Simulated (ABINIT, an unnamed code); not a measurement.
# AlGaP2 (zincblende [001] superlattice) (P-4m2): G0W0 with ABINIT, start to end

Aim: the G0W0 gap of AlGaP2 (zincblende [001] superlattice) (P-4m2) on LDA, step by step.

Calculated with ABINIT 10.8.3; LDA and many-body steps on it, plane waves.

The structure was built from a prototype and need not be the compound's stable phase.

## (1) The starting structure

Symmetry: P-4m2, No. 115, tetragonal system. The conventional cell has a = 3.832 Å, b = 3.832 Å, c = 5.405 Å, α = 90.00°, β = 90.00°, γ = 90.00°. Nearest to Ga lie 4 P at 2.34 Å. P has 2 Ga at 2.34 Å and 2 Al at 2.35 Å nearest. Al has 4 P at 2.35 Å nearest. It derives from GaP. Farther neighbours are not listed.

The structure was relaxed with LDA. The structure type comes from a generator and need not be one that this composition takes. The runs that relaxed it are not among those shown.

## (2) Ground state

This step: ABINIT 10.8.3; DFT, LDA, plane waves, norm-conserving pseudopotentials.

The ground-state density comes first.

run.abi reads:

```
acell 3*1.0 Angstrom
rprim 
  3.831797478269 -0.000000000000 -0.000000000000
  -0.000000000000 3.831797478269 0.000000000000
  -0.000000000000 0.000000000000 5.404841216857
ntypat 3
znucl 31 15 13
natom 4
typat 1 2 3 2
xred 
  -0.000000000000 -0.000000000000 0.125000000000
  0.500000000000 -0.000000000000 0.374237784154
  0.500000000000 0.500000000000 0.625000000000
  -0.000000000000 0.500000000000 0.875739439871
pp_dirpath "pseudos"
pseudos "Ga.upf, P.upf, Al.upf"
ecut 45
ngkpt 6 6 4
nshiftk 1
shiftk 0 0 0
kptopt 1
chksymbreak 0
nband 23
occopt 1
tolvrs 1e-10
nstep 60
prtwf 0
optforces 0
optstress 0
indata_prefix "in"
outdata_prefix "out"
tmpdata_prefix "tmp"
```

Launch:

```
OMP_NUM_THREADS=1 mpirun -n 4 abinit run.abi > log
```

Numbers of over 12 decimals in the logs are rounded to 6 here.

The program printed:

```text
.Version 10.8.3 of ABINIT. v10.8.2 released Aug 2026.

 Symmetries : space group Pm m 2 (# 25); Bravais oP (primitive ortho.)
================================================================================
 Values of the parameters that define the memory need of the present run
     intxc =       0    ionmov =       0      iscf =       7    lmnmax =       6
     lnmax =       6     mgfft =      64  mpssoang =       3    mqgrid =    3085
     natom =       4  nloc_mem =       1    nspden =       1   nspinor =       1
    nsppol =       1      nsym =       4    n1xccc =    2501    ntypat =       3
    occopt =       1   xclevel =       1
-    mband =          23        mffmem =           1         mkmem =          12
       mpw =        7752          nfft =      129600          nkpt =          48
================================================================================
  Rough estimation (10% accuracy) of disk space for files :
================================================================================

--------------------------------------------------------------------------------
------------- Echo of variables that govern the present computation ------------
--------------------------------------------------------------------------------
 -outvars: echo values of preprocessed input variables --------
            acell      1.8897261259E+00  1.8897261259E+00  1.8897261259E+00 Bohr

      chksymbreak           0
             ecut      4.50000000E+01 Hartree
-          fftalg         312

              ixc       -1012
              kpt      0.00000000E+00  0.00000000E+00  0.00000000E+00
                       1.66666667E-01  0.00000000E+00  0.00000000E+00
                       3.33333333E-01  0.00000000E+00  0.00000000E+00
                       5.00000000E-01  0.00000000E+00  0.00000000E+00
                       0.00000000E+00  1.66666667E-01  0.00000000E+00
                       1.66666667E-01  1.66666667E-01  0.00000000E+00
                       3.33333333E-01  1.66666667E-01  0.00000000E+00
                       5.00000000E-01  1.66666667E-01  0.00000000E+00
                       0.00000000E+00  3.33333333E-01  0.00000000E+00
   [... 37 further rows ...]
                       3.33333333E-01  5.00000000E-01  5.00000000E-01
                       5.00000000E-01  5.00000000E-01  5.00000000E-01
         kptrlatt        6    0    0      0    6    0      0    0    4
          kptrlen      4.08546786E+01
P           mkmem          12
            natom           4
            nband          23
            ngfft          45      45      64
             nkpt          48
            nstep          60
             nsym           4
           ntypat           3
              occ      2.000000  2.000000  2.000000  2.000000  2.000000  2.000000
                       2.000000  2.000000  2.000000  2.000000  2.000000  2.000000
                       2.000000  2.000000  2.000000  2.000000  2.000000  0.000000
                       0.000000  0.000000  0.000000  0.000000  0.000000
        optforces           0
        optstress           0
            prtwf           0
            rprim      3.8317974783E+00 -0.0000000000E+00 -0.0000000000E+00
[...]
spgroup          25

           tolvrs      1.00000000E-10

             xred      0.0000000000E+00  0.0000000000E+00  1.2500000000E-01
[...]
znucl       31.00000   15.00000   13.00000

================================================================================

 chkinp: Checking input parameters for consistency.

================================================================================
== DATASET  1 ==================================================================
-   mpi_nproc: 4, omp_nthreads: 1 (-1 if OMP is not activated)

--- !DatasetInfo
iteration_state: {dtset: 1, }
dimensions: {natom: 4, nkpt: 48, mband: 23, nsppol: 1, nspinor: 1, nspden: 1, mpw: 7752, }
cutoff_energies: {ecut:  45.0, pawecutdg:  -1.0, }
electrons: {nelect:   3.40000000E+01, charge:   0.00000000E+00, occopt:   1.00000000E+00, tsmear:   1.00000000E-02, }

 Real(R)+Recip(G) space primitive vectors, cartesian coordinates (Bohr,Bohr^-1):
 R(1)=  7.2410478  0.0000000  0.0000000  G(1)=  0.1381016  0.0000000  0.0000000
 R(2)=  0.0000000  7.2410478  0.0000000  G(2)=  0.0000000  0.1381016  0.0000000
 R(3)=  0.0000000  0.0000000 10.2136697  G(3)=  0.0000000  0.0000000  0.0979080
 Unit cell volume ucvol=  5.3553103E+02 bohr^3
 Angles (23,13,12)=  9.00000000E+01  9.00000000E+01  9.00000000E+01 degrees

 getcut: wavevector=  0.0000  0.0000  0.0000  ngfft=  45  45  64
         ecut(hartree)=     45.000   => boxcut(ratio)=   2.01224

--- Pseudopotential description ------------------------------------------------
- Ga Generated using ONCVPSP code by D. R. Hamann
- 31.00000  21.00000  180309                  znucl, zion, pspdat
12 -1012 2 -1 1858                            pspcod,pspxc,lmax,lloc,mmax
     nproj     2     2     2
  pspatm : epsatm=   21.89818218
         --- l  ekb(1:nproj) -->
[...]
pspatm: atomic psp has been read  and splines computed

- P Generated using ONCVPSP code by D. R. Hamann
- 15.00000   5.00000  180309                  znucl, zion, pspdat
12 -1012 2 -1 1298                            pspcod,pspxc,lmax,lloc,mmax
     nproj     2     2     2
  pspatm : epsatm=    7.03163270
         --- l  ekb(1:nproj) -->
[...]
pspatm: atomic psp has been read  and splines computed

- Al Generated using ONCVPSP code by D. R. Hamann
- 13.00000   3.00000  180309                  znucl, zion, pspdat
12 -1012 2 -1 1854                            pspcod,pspxc,lmax,lloc,mmax
     nproj     2     2     2
  pspatm : epsatm=    0.57439143
         --- l  ekb(1:nproj) -->
[...]
pspatm: atomic psp has been read  and splines computed

   1.24221853E+03                                ecore*ucvol(ha*bohr**3)
--------------------------------------------------------------------------------

_setup2: Arith. and geom. avg. npw (full set) are    7722.104    7722.090

================================================================================

--- !BeginCycle
iteration_state: {dtset: 1, }
solver: {iscf: 7, nstep: 60, nline: 4, wfoptalg: 0, }
tolerances: {tolvrs: 1.00E-10, }

     iter   Etot(hartree)      deltaE(h)  residm     vres2
 ETOT  1  -258.71113797893    -2.587E+02 5.423E-01 1.376E+04
 ETOT  2  -260.69545631178    -1.984E+00 2.990E-01 2.563E+04
 ETOT  3  -263.78020468452    -3.085E+00 1.409E-01 3.801E+03
 ETOT  4  -264.08203411205    -3.018E-01 1.505E-01 1.627E+03
 ETOT  5  -264.26600105871    -1.840E-01 1.737E-02 1.681E+02
 ETOT  6  -264.27309098845    -7.090E-03 7.462E-03 1.072E+02
 ETOT  7  -264.28571247892    -1.262E-02 3.386E-03 4.694E+00
 ETOT  8  -264.28612173966    -4.093E-04 5.753E-03 3.166E+00
 ETOT  9  -264.28662503143    -5.033E-04 7.262E-03 2.530E-02
 ETOT 10  -264.28662815620    -3.125E-06 3.490E-03 4.426E-05
 ETOT 11  -264.28662816636    -1.016E-08 1.889E-03 3.103E-06
 ETOT 12  -264.28662816734    -9.786E-10 5.045E-04 3.781E-07
 ETOT 13  -264.28662816737    -2.530E-11 4.164E-04 2.542E-08
 ETOT 14  -264.28662816737    -2.331E-12 1.992E-04 8.849E-11

 At SCF step   14       vres2   =  8.85E-11 < tolvrs=  1.00E-10 =>converged.

--- !ResultsGS
iteration_state: {dtset: 1, }
comment   : Summary of ground state results
lattice_vectors:
- [  7.2410478,  -0.0000000,  -0.0000000, ]
- [ -0.0000000,   7.2410478,   0.0000000, ]
- [ -0.0000000,   0.0000000,  10.2136697, ]
lattice_lengths: [   7.24105,    7.24105,   10.21367, ]
lattice_angles: [ 90.000,  90.000,  90.000, ] # degrees, (23, 13, 12)
lattice_volume:   5.3553103E+02
convergence: {deltae: -2.331E-12, res2:  8.849E-11, residm:  1.992E-04, diffor:  0.000E+00, }
etotal    :  -2.64286628E+02
entropy   :   0.00000000E+00
fermie    :   1.76257107E-01
cartesian_stress_tensor: null
pressure_GPa: null
xred      :
- [  0.0000E+00,   0.0000E+00,   1.2500E-01, Ga]
- [  5.0000E-01,   0.0000E+00,   3.7424E-01,  P]
- [  5.0000E-01,   5.0000E-01,   6.2500E-01, Al]
- [  0.0000E+00,   5.0000E-01,   8.7574E-01,  P]
cartesian_forces: null
force_length_stats: {min: null, max: null, mean: null, }

 Integrated electronic density in atomic spheres:
 ------------------------------------------------
 Atom  Sphere_radius  Integrated_density
[...]
4        2.00000          2.83493391
================================================================================

 ----iterations are completed or convergence reached----

 Mean square residual over all n,k,spin=   82.185E-08; max=  19.918E-05
 reduced coordinates (array xred) for    4 atoms
       0.000000000000      0.000000000000      0.125000000000
       0.500000000000      0.000000000000      0.374237784154
       0.500000000000      0.500000000000      0.625000000000
       0.000000000000      0.500000000000      0.875739439871
 rms dE/dt=  0.0000E+00; max dE/dt=  0.0000E+00; dE/dt below (all hartree)
    1       0.000000000000      0.000000000000      0.000000000000
    2       0.000000000000      0.000000000000      0.000000000000
    3       0.000000000000      0.000000000000      0.000000000000
    4       0.000000000000      0.000000000000      0.000000000000

 cartesian coordinates (angstrom) at end:
    1      0.000000     0.000000     0.675605
    2      1.915899     0.000000     2.022696
    3      1.915899     1.915899     3.378026
    4      0.000000     1.915899     4.733233
 length scales=  1.889726125908  1.889726125908  1.889726125908 bohr
              =  1.000000000000  1.000000000000  1.000000000000 angstroms
 prteigrs : about to open file out_EIG
 Fermi (or HOMO) energy (hartree) =   0.17626   Average Vxc (hartree)=  -0.36014
 Eigenvalues (hartree) for nkpt=  48  k points:
 kpt#   1, nband= 23, wtk=  0.00694, kpt=  0.0000  0.0000  0.0000 (reduced coord)
  -5.06345   -3.26828   -3.26815   -3.26815   -0.35961   -0.35629   -0.35629   -0.35455
  -0.35329   -0.27142   -0.16851   -0.05046    0.08498    0.08498    0.17470    0.17624
   0.17626    0.23121    0.23978    0.27920    0.32856    0.32875    0.32876
 prteigrs : prtvol=0 or 1, do not print more k-points.

--- !EnergyTerms
iteration_state     : {dtset: 1, }
comment             : Components of total free energy in Hartree
kinetic             :  1.26011037859517E+02
hartree             :  1.34051529993489E+02
xc                  : -3.04953508637764E+01
Ewald energy        : -1.02963930494283E+02
psp_core            :  2.31960141755567E+00
local_psp           : -3.36535721720374E+02
non_local_psp       : -5.66737943594999E+01
total_energy        : -2.64286628167371E+02
total_energy_eV     : -7.19160551871030E+03
band_energy         : -3.33349190499133E+01

== END DATASET(S) ==============================================================
================================================================================

 -outvars: echo values of variables after computation  --------
           etotal     -2.6428662817E+02
            nband          23
             nkpt          48
          spgroup          25
 [... the other variables as echoed above ...]

 Calculation completed.
```

Elapsed: 1.8 min, on 4 MPI ranks of Arm Neoverse V1, shared host; peak memory 0.45 GiB; 7.4 min of CPU time.

Numbers from this step:

- total energy: -7191.6055 eV
- gap: 1.439 eV
- k of the valence top: 0, 0, 0
- k of the conduction bottom: 0.5, 0.5, 0
- least direct gap: 1.495 eV

The gap is indirect, with the least direct gap 0.06 eV higher.

## (3) Empty states on the mesh, 4×4×4 mesh, 317 bands

The sums over transitions need many empty states on a uniform mesh; this step solves for them.

Changes to run.abi since step 2:

```diff
@@ -17,3 +17,3 @@
 ecut 45
-ngkpt 6 6 4
+ngkpt 4 4 4
 nshiftk 1
@@ -22,9 +22,10 @@
 chksymbreak 0
-nband 23
-occopt 1
-tolvrs 1e-10
+iscf -2
+irdden 1
+istwfk *1
+nband 317
+nbdbuf 28
+tolwfr 1e-09
 nstep 60
-prtwf 0
-optforces 0
-optstress 0
+prtvol 0
 indata_prefix "in"
```

The program printed:

```text
.Version 10.8.3 of ABINIT. v10.8.2 released Aug 2026.

 Symmetries : space group Pm m 2 (# 25); Bravais oP (primitive ortho.)
[... echo of the input left out ...]
== DATASET  1 ==================================================================
-   mpi_nproc: 4, omp_nthreads: 1 (-1 if OMP is not activated)

--- !DatasetInfo
iteration_state: {dtset: 1, }
dimensions: {natom: 4, nkpt: 27, mband: 317, nsppol: 1, nspinor: 1, nspden: 1, mpw: 7774, }
cutoff_energies: {ecut:  45.0, pawecutdg:  -1.0, }
electrons: {nelect:   3.40000000E+01, charge:   0.00000000E+00, occopt:   1.00000000E+00, tsmear:   1.00000000E-02, }

 Real(R)+Recip(G) space primitive vectors, cartesian coordinates (Bohr,Bohr^-1):
 R(1)=  7.2410478  0.0000000  0.0000000  G(1)=  0.1381016  0.0000000  0.0000000
 R(2)=  0.0000000  7.2410478  0.0000000  G(2)=  0.0000000  0.1381016  0.0000000
 R(3)=  0.0000000  0.0000000 10.2136697  G(3)=  0.0000000  0.0000000  0.0979080
 Unit cell volume ucvol=  5.3553103E+02 bohr^3
 Angles (23,13,12)=  9.00000000E+01  9.00000000E+01  9.00000000E+01 degrees

 getcut: wavevector=  0.0000  0.0000  0.0000  ngfft=  45  45  64
         ecut(hartree)=     45.000   => boxcut(ratio)=   2.01224

--- Pseudopotential description ------------------------------------------------
- Ga Generated using ONCVPSP code by D. R. Hamann
- 31.00000  21.00000  180309                  znucl, zion, pspdat
12 -1012 2 -1 1858                            pspcod,pspxc,lmax,lloc,mmax
     nproj     2     2     2
  pspatm : epsatm=   21.89818218
         --- l  ekb(1:nproj) -->
             0    4.942386   -1.222782
             1   -5.724586   -1.365263
             2  -10.663097   -3.851155
 pspatm: atomic psp has been read  and splines computed

- P Generated using ONCVPSP code by D. R. Hamann
- 15.00000   5.00000  180309                  znucl, zion, pspdat
12 -1012 2 -1 1298                            pspcod,pspxc,lmax,lloc,mmax
     nproj     2     2     2
  pspatm : epsatm=    7.03163270
         --- l  ekb(1:nproj) -->
[...]
pspatm: atomic psp has been read  and splines computed

- Al Generated using ONCVPSP code by D. R. Hamann
- 13.00000   3.00000  180309                  znucl, zion, pspdat
12 -1012 2 -1 1854                            pspcod,pspxc,lmax,lloc,mmax
     nproj     2     2     2
  pspatm : epsatm=    0.57439143
         --- l  ekb(1:nproj) -->
[...]
pspatm: atomic psp has been read  and splines computed

--------------------------------------------------------------------------------

================================================================================
 prteigrs : about to open file out_EIG
 Non-SCF case, kpt    1 (  0.00000  0.00000  0.00000), residuals and eigenvalues=
  1.36E-10  8.86E-11  1.08E-10  7.67E-11  3.61E-10  2.09E-10  1.78E-10  1.11E-10
  1.76E-10  8.95E-10  5.78E-11  3.60E-11  5.25E-11  5.34E-11  4.03E-11  4.44E-11
  4.96E-11  5.00E-11  5.56E-11  4.29E-11  5.20E-11  6.51E-11  3.04E-11  3.37E-11
[...]
1.70E-04  5.29E-05  1.14E-04  5.62E-04  4.78E-04
 -5.0635E+00 -3.2683E+00 -3.2682E+00 -3.2682E+00 -3.5961E-01 -3.5629E-01
 -3.5629E-01 -3.5455E-01 -3.5329E-01 -2.7142E-01 -1.6851E-01 -5.0459E-02
  8.4978E-02  8.4984E-02  1.7470E-01  1.7624E-01  1.7626E-01  2.3121E-01
[...]
4.7545E+00  4.7545E+00  4.7549E+00  4.7615E+00  4.7995E+00  4.8137E+00
  4.8137E+00  4.8157E+00  4.8272E+00  4.8321E+00  4.8469E+00  4.8682E+00
  4.8714E+00  4.8737E+00  4.8746E+00  4.8770E+00  4.8837E+00
 prteigrs : prtvol=0 or 1, do not print more k-points.

--- !ResultsGS
iteration_state: {dtset: 1, }
comment   : Summary of ground state results
lattice_vectors:
- [  7.2410478,  -0.0000000,  -0.0000000, ]
- [ -0.0000000,   7.2410478,   0.0000000, ]
- [ -0.0000000,   0.0000000,  10.2136697, ]
lattice_lengths: [   7.24105,    7.24105,   10.21367, ]
lattice_angles: [ 90.000,  90.000,  90.000, ] # degrees, (23, 13, 12)
lattice_volume:   5.3553103E+02
convergence: {deltae:  0.000E+00, res2:  0.000E+00, residm:  9.975E-10, diffor:  0.000E+00, }
etotal    :  -2.64286628E+02
entropy   :   0.00000000E+00
fermie    :   1.76257107E-01
cartesian_stress_tensor: null
pressure_GPa: null
xred      :
- [  0.0000E+00,   0.0000E+00,   1.2500E-01, Ga]
- [  5.0000E-01,   0.0000E+00,   3.7424E-01,  P]
- [  5.0000E-01,   5.0000E-01,   6.2500E-01, Al]
- [  0.0000E+00,   5.0000E-01,   8.7574E-01,  P]
cartesian_forces: null
force_length_stats: {min: null, max: null, mean: null, }

 Integrated electronic density in atomic spheres:
 ------------------------------------------------
 Atom  Sphere_radius  Integrated_density
[...]
================================================================================

 ----iterations are completed or convergence reached----

 Mean square residual over all n,k,spin=   41.485E-11; max=  99.751E-11
 reduced coordinates (array xred) for    4 atoms
[...]
0.500000000000      0.500000000000      0.625000000000
       0.000000000000      0.500000000000      0.875739439871

 cartesian coordinates (angstrom) at end:
    1      0.000000     0.000000     0.675605
    2      1.915899     0.000000     2.022696
    3      1.915899     1.915899     3.378026
    4      0.000000     1.915899     4.733233
 length scales=  1.889726125908  1.889726125908  1.889726125908 bohr
              =  1.000000000000  1.000000000000  1.000000000000 angstroms
 prteigrs : about to open file out_EIG
 Eigenvalues (hartree) for nkpt=  27  k points:
 kpt#   1, nband=317, wtk=  0.01563, kpt=  0.0000  0.0000  0.0000 (reduced coord)
[...]
4.72649    4.73636    4.73637    4.75309    4.75452    4.75453    4.75492    4.76149
   4.79955    4.81369    4.81370    4.81571    4.82716    4.83215    4.84694    4.86818
   4.87143    4.87371    4.87461    4.87701    4.88369
 prteigrs : prtvol=0 or 1, do not print more k-points.

== END DATASET(S) ==============================================================
================================================================================

 -outvars: echo values of variables after computation  --------
            nband         317
             nkpt          27
          spgroup          25
 [... the other variables as echoed above ...]

 Calculation completed.
```

Elapsed: 18 min, on 4 MPI ranks; peak memory 1.4 GiB.

Numbers from this step:

```yaml
gap: 1.439 eV
k_of_the_valence_top: 0, 0, 0
k_of_the_conduction_bottom: 0.5, 0.5, 0
least_direct_gap: 1.495 eV
k_points_computed: 27
lowest_point_of_the_top_converged_band_above_the_valence_top: 119.0694 eV
```

On this mesh the gap is 1.439 eV.

[end of part 1 of 2]

[Paths, hosts, dates, memory and timing lines, banners, echoed tables and standing remarks are left out of the program output.]

[Logs are printed without paths, hosts, clocks, repeated set-up lines and the standing remarks that a program may print on its own settings, such as how far it seeks lower states.]

[Runs of the session that timed out or met a known fault of the program may be left out.]

[Hosts, paths, dates, database ids (printed as entryN), source tags and the programs' standing remarks are cut or masked in the printed files.]

[G0W0 gaps are taken among the corrected bands and points alone; a level outside them can change the order at an edge.]

[Where the unnamed code stands beside ABINIT at settings called matched, ABINIT's density can come from a denser mesh and the files from another edition; pairs whose starting gaps differed by over 0.03 eV were left out, so agreement reads better than it is.]
